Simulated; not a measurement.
Consider Zr2CO2/Zr2CO2 (MXene multilayer).

The cell holds 10 atoms: 2 C, 4 Zr and 4 O. Cell: a = 3.335 Å, b = 3.335 Å, c = 44.600 Å, α = 90.0°, β = 90.0°, γ = 120.0°. Regions: layer 1 (Zr2CO2), 5 atoms (1 C, 2 Zr and 2 O); layer 2 (Zr2CO2), 5 atoms (1 C, 2 Zr and 2 O). Vacuum lies along c.

```xyz
10
Lattice="3.3352 0.0000 0.0000 -1.6676 2.8884 0.0000 0.0000 0.0000 44.6000" Properties=species:S:1:pos:R:3
C     0.0000    0.0000   19.2426
Zr    0.0000    1.9256   20.6317
Zr    1.6676    0.9628   17.8553
O     1.6676    0.9628   21.4776
O     0.0000    1.9256   16.9535
C     0.0000    0.0000   25.3574
Zr    0.0000    1.9256   26.7447
Zr    1.6676    0.9628   23.9683
O     1.6676    0.9628   27.6465
O     0.0000    1.9256   23.1224
```

The structure was relaxed with PBE-D3(BJ). At the settings of the band run the largest force is still 0.12 eV/Å. The runs that relaxed it are not among those shown.

Gaps computed with an electronic-structure code without a self-energy: PBE 0.79 eV, PBE+SOC 0.78 eV and HSE06 1.52 eV.

**Question.** Estimate the G0W0@PBE gap with 6×6×1 mesh, 344 empty bands, screening to 50 eV, PAW set soft_1 files.

About 1.36 eV: on its mesh the run moves the gap from 0.79 eV by +0.56 eV. Among the scalar-relativistic levels given, HSE06 is nearest (+0.16 eV). Bands and cutoff are finite, so the gap is not at the basis limit. The miss can reach some tenths of an eV and take either sign; the mesh is an error of its own. Here neighbouring layers have come within bonding distance, so this is no stack of separate sheets. The mesh in the plane is coarse for a sheet; gap and any exciton binding can still move on denser ones. The many-body steps are scalar-relativistic: spin-orbit coupling is not in them.

Measured cost of this study's runs, whether or not they are used above (Zr2CO2, cutoff 420 eV), all on 4 threads of Arm Neoverse V1, shared host:

| run | level | atoms | k-mesh | empty bands | screening cutoff | frequencies | wall time |
| --- | --- | --- | --- | --- | --- | --- | --- |
| cell relaxation | PBE-D3(BJ) | 5 | 9×9×1 | – | – | – | 15 s |
| SCF and bands | PBE | 5 | 6×6×1 | – | – | – | 3 s |
| G0W0 | PBE | 5 | 6×6×1 | 244 | 50 eV | contour deformation | 43 s |
| SCF and bands | HSE06 | 5 | 6×6×1 | – | – | – | 59 s |
| SCF and bands | PBE, spin-orbit | 5 | 6×6×1 | – | – | – | 11 s |
| G0W0 | PBE | 5 | 6×6×1 | 102 | 28 eV | contour deformation | 17 s |
| G0W0 (altered settings) | PBE | 5 | 3×3×1 | 230 | 100 eV | contour deformation | 20 s |
| cell relaxation | PBE-D3(BJ) | 10 | 9×9×1 | – | – | – | 91 s |
| SCF and bands | PBE | 10 | 6×6×1 | – | – | – | 9.5 s |
| SCF | PBE | 10 | 12×12×1 | – | – | – | 12 s |
| G0W0 | PBE | 10 | 6×6×1 | 344 | 50 eV | contour deformation | 3.1 min |
| SCF and bands | HSE06 | 10 | 6×6×1 | – | – | – | 2.7 min |
| SCF and bands | PBE, spin-orbit | 10 | 6×6×1 | – | – | – | 44 s |
| G0W0 | PBE | 10 | 6×6×1 | 144 | 28 eV | contour deformation | 73 s |

[Paths, hosts, dates, memory and timing lines, banners, echoed tables and standing remarks are left out of the program output.]

[Logs are printed without paths, hosts, clocks, repeated set-up lines and the standing remarks that a program may print on its own settings, such as how far it seeks lower states.]

[Runs of the session that timed out or met a known fault of the program may be left out.]

[Cells called generated may have been cut or substituted from an entry of the Crystallography Open Database or the Materials Project.]

[Hosts, paths, dates, database ids (printed as entryN), source tags and the programs' standing remarks are cut or masked in the printed files.]
